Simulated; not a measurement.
Computed results, one entry a study.

### Quasiparticle gap of BP (honeycomb monolayer)

The cell holds 2 atoms: 1 B and 1 P. Its edges and angles: a = 3.206 Å, b = 3.206 Å, c = 23.200 Å, α = 90.0°, β = 90.0°, γ = 120.0°. Vacuum lies along c.

- method: DFT, PBE, plane waves, PAW; PAW set soft_1 (and 1 further level or step)
- program: unnamed code
- settings of one run: cutoff 420 eV, 9×9×1 k-mesh, smearing width 0.02 eV, PAW set soft 1
- cost: 2 runs, 20 s in all on 8 threads of Arm Neoverse V1, shared host (the runs of this entry)
- notes: The program’s warnings: xc potential rough in thin density. The structure was relaxed with PBE-D3(BJ). The mesh in the plane is coarse for a sheet; gap and any exciton binding can still move on denser ones.
- PBE gap: 0.89 eV, direct
- G0W0 gap on the mesh: 1.36 eV, from k = (0.333, 0.333, 0.000) to k = (0.333, 0.333, 0.000)
- GW settings: 6×6×1 mesh, 245 empty bands, screening to 65 eV, PAW set soft_1 files
- known limits: not at the basis limit; coarse mesh for a sheet

G0W0 changes the gap by +0.49 eV, from 0.87 eV to 1.36 eV on the mesh: the valence edge shifts by −0.19 eV and the conduction edge by +0.30 eV on the run's own scale; in a sheet such absolute shifts are far from their band limit. Z is 0.62 and 0.62 at the edges, low enough that weight is lost to satellites.

### From PBE to G0W0: BP (honeycomb multilayer)

The cell holds 6 atoms: 3 B and 3 P. Its edges and angles: a = 3.202 Å, b = 3.202 Å, c = 38.700 Å, α = 90.0°, β = 90.0°, γ = 120.0°. Regions: layer 1 (BP-hc), 2 atoms (1 B and 1 P); layer 2 (BP-hc), 2 atoms (1 B and 1 P); layer 3 (BP-hc), 2 atoms (1 B and 1 P). Vacuum lies along c.

| Property | Result |
| --- | --- |
| method | G0W0 on PBE, plane waves, PAW; PAW set soft_1 (and 1 further level or step) |
| program | unnamed code |
| settings of one run | cutoff 420 eV, 6×6×1 k-mesh, PAW set soft 1, empty bands 408, screening cutoff 65 eV, screening contour deformation, QP bands (v2, c2) |
| cost | 2 runs, 1.7 min in all on 8 threads of Arm Neoverse V1, shared host (the runs of this entry) |
| notes | Values taken over the cell’s volume include its vacuum. The structure was relaxed with PBE-D3(BJ). Limits: coarse mesh for a sheet. Bands and cutoff are finite, so the gap is not at the basis limit. The miss can reach some tenths of an eV and take either sign; the mesh is an error of its own. The mesh in the plane is coarse for a sheet; gap and any exciton binding can still move on denser ones. |
| PBE gap | 0.81 eV, indirect (only 33 meV under the direct gap) |
| G0W0 gap on the mesh | 1.24 eV, from k = (0.333, 0.333, 0.000) to k = (0.000, -0.500, 0.000) |
| GW settings | 6×6×1 mesh, 408 empty bands, screening to 65 eV, PAW set soft_1 files |
| known limits | not at the basis limit; coarse mesh for a sheet |

The correction moves the gap on the mesh from 0.85 eV to 1.24 eV (+0.39 eV). The two states that bound the G0W0 gap shift by −0.14 and +0.21 eV on the run's own scale; in a sheet such absolute shifts are far from their band limit. G0W0 reorders the edges: its gap runs from (0.333, 0.333, 0.000) to (0.000, -0.500, 0.000), states that lie 0.89 eV apart in PBE. Like for like they move by +0.35 eV; the correction varies over the zone, so a rigid shift is only rough here.

## Quasiparticle gap of BP (honeycomb multilayer)

The cell holds 4 atoms: 2 B and 2 P. Cell: a = 3.203 Å, b = 3.203 Å, c = 31.000 Å, α = 90.0°, β = 90.0°, γ = 120.0°. Regions: layer 1 (BP-hc), 2 atoms (1 B and 1 P); layer 2 (BP-hc), 2 atoms (1 B and 1 P). Vacuum lies along c.

| Quantity | Value |
| --- | --- |
| method | G0W0 on PBE, plane waves, PAW; PAW set soft_1 (and 1 further level or step) |
| program | unnamed code |
| settings of one run | cutoff 420 eV, 6×6×1 k-mesh, PAW set soft 1, empty bands 327, screening cutoff 65 eV, screening contour deformation, QP bands (v2, c2) |
| cost | 2 runs, 26 s in all on 8 threads of Arm Neoverse V1, shared host (the runs of this entry) |
| notes | Values taken over the cell’s volume include its vacuum. The structure was relaxed with PBE-D3(BJ). Limits: coarse mesh for a sheet. Bands and cutoff are finite, so the gap is not at the basis limit. The miss can reach some tenths of an eV and take either sign; the mesh is an error of its own. The mesh in the plane is coarse for a sheet; gap and any exciton binding can still move on denser ones. |
| PBE gap | 0.87 eV, indirect (only 12 meV under the direct gap) |
| G0W0 gap on the mesh | 1.69 eV, from k = (0.333, 0.333, 0.000) to k = (0.333, 0.333, 0.000) |
| GW settings | 6×6×1 mesh, 327 empty bands, screening to 65 eV, PAW set soft_1 files |
| known limits | not at the basis limit; coarse mesh for a sheet |

The starting gap on the GW mesh lies 0.27 eV above that of the first step, which used other files or more points, so the gap over the zone is lower by roughly that much. The correction moves the gap on the mesh from 1.14 eV to 1.69 eV (+0.55 eV): the valence edge shifts by −0.22 eV and the conduction edge by +0.33 eV on the run's own scale; in a sheet such absolute shifts are far from their band limit.

[Runs of the session that timed out or met a known fault of the program may be left out.]

[Cells called generated may have been cut or substituted from an entry of the Crystallography Open Database or the Materials Project.]

[Hosts, paths, dates, database ids (printed as entryN), source tags and the programs' standing remarks are cut or masked in the printed files.]
